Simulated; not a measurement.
## MgS(001) slab, 2 layers: heat capacity C_V against temperature, fitted and tested on a withheld row

System: MgS(001) slab, 2 layers, 2 Mg and 2 S in the cell. Cell as run: a = 3.588, b = 3.588, c = 29.000 Å, angles 90.0, 90.0, 90.0°, 4 atoms. From the study “MgS(001) slab, 2 layers: phonons and vibrational spectra”.

Method: DFT PBE, scalar-relativistic, plane waves, PAW. Settings shared by all rows: cutoff 420 eV, 8×8×1 k-mesh, 4×4×1 q-mesh, fixed occupations. Values taken over the cell's volume include its vacuum. The program's warnings: phonon interpolation lacks quadrupole term and symmetry narrowed by fft grid. Without the field, the optical modes at Γ span 133 to 333 cm⁻¹. In a sheet or slab the interpolated bending branch near Γ is rough, since the rotational sum rule isn't imposed. The starting cell was built on a prototype and not taken from a measurement. These are harmonic frequencies at zero temperature: anharmonic shifts, linewidths and thermal expansion are left out.

Harmonic thermodynamic functions per atom, from the density of states. Interpolated from a 4×4×1 q mesh.

Results; the value marked ? is withheld:

```tsv
temperature (K)	heat capacity C_V (J/mol-atom/K)
0	0.00
100	11.83
200	19.92
300	22.47
400	?
500	23.99
600	24.27
700	24.44
800	24.56
900	24.63
1000	24.69
```

**Question.** Choose a law, fit it, and give the withheld heat capacity C_V (temperature = 400 K).

**Law.** At high temperature the harmonic heat capacity approaches 3R as C_V = 3R (1 − Θ²/20T² + b/T⁴), a parabola in 1/T², with Θ the second-moment Debye temperature. Only rows above 0.85 × 3R are used. In symbols, C_V = c0 + c1 w + c2 w², w = 10⁴/T², with heat capacity C_V in J/mol-atom/K.

**Fit.** Least squares on 7 rows gives c0 = 24.9301, c1 = -24.2881 and c2 = 19.3266.

```tsv
temperature (K)	w	computed	fit	computed − fit
300	0.11111	22.47	22.470	0.000
500	0.04	23.99	23.989	0.001
600	0.027778	24.27	24.270	0.000
700	0.020408	24.44	24.442	-0.002
800	0.015625	24.56	24.555	0.005
900	0.012346	24.63	24.633	-0.003
1000	0.01	24.69	24.689	0.001
```

The intercept, 24.93, stands against 3R = 24.94 J/(mol K). From the linear term, Θ = √(−20 × 10⁴ c1 / c0) = 441 K.

**Prediction.** At temperature = 400 K, w = 0.0625, so the law predicts 23.488 J/mol-atom/K. The computed value is 23.49 J/mol-atom/K, within one unit of its last digit of the prediction. The row lies between fitted rows, so this is an interpolation. The miss is of the size of the rounding of the printed values.

The run (DFPT phonons, PBE, MgS, 4 atoms, k-mesh 8×8×1, cutoff 420 eV, q-mesh 4×4×1) took 3.6 min on 8 threads of Arm Neoverse V1, shared host.

[Logs are printed without paths, hosts, clocks, repeated set-up lines and the standing remarks that a program may print on its own settings, such as how far it seeks lower states.]

[Hosts, paths, dates, database ids (printed as entryN), source tags and the programs' standing remarks are cut or masked in the printed files.]
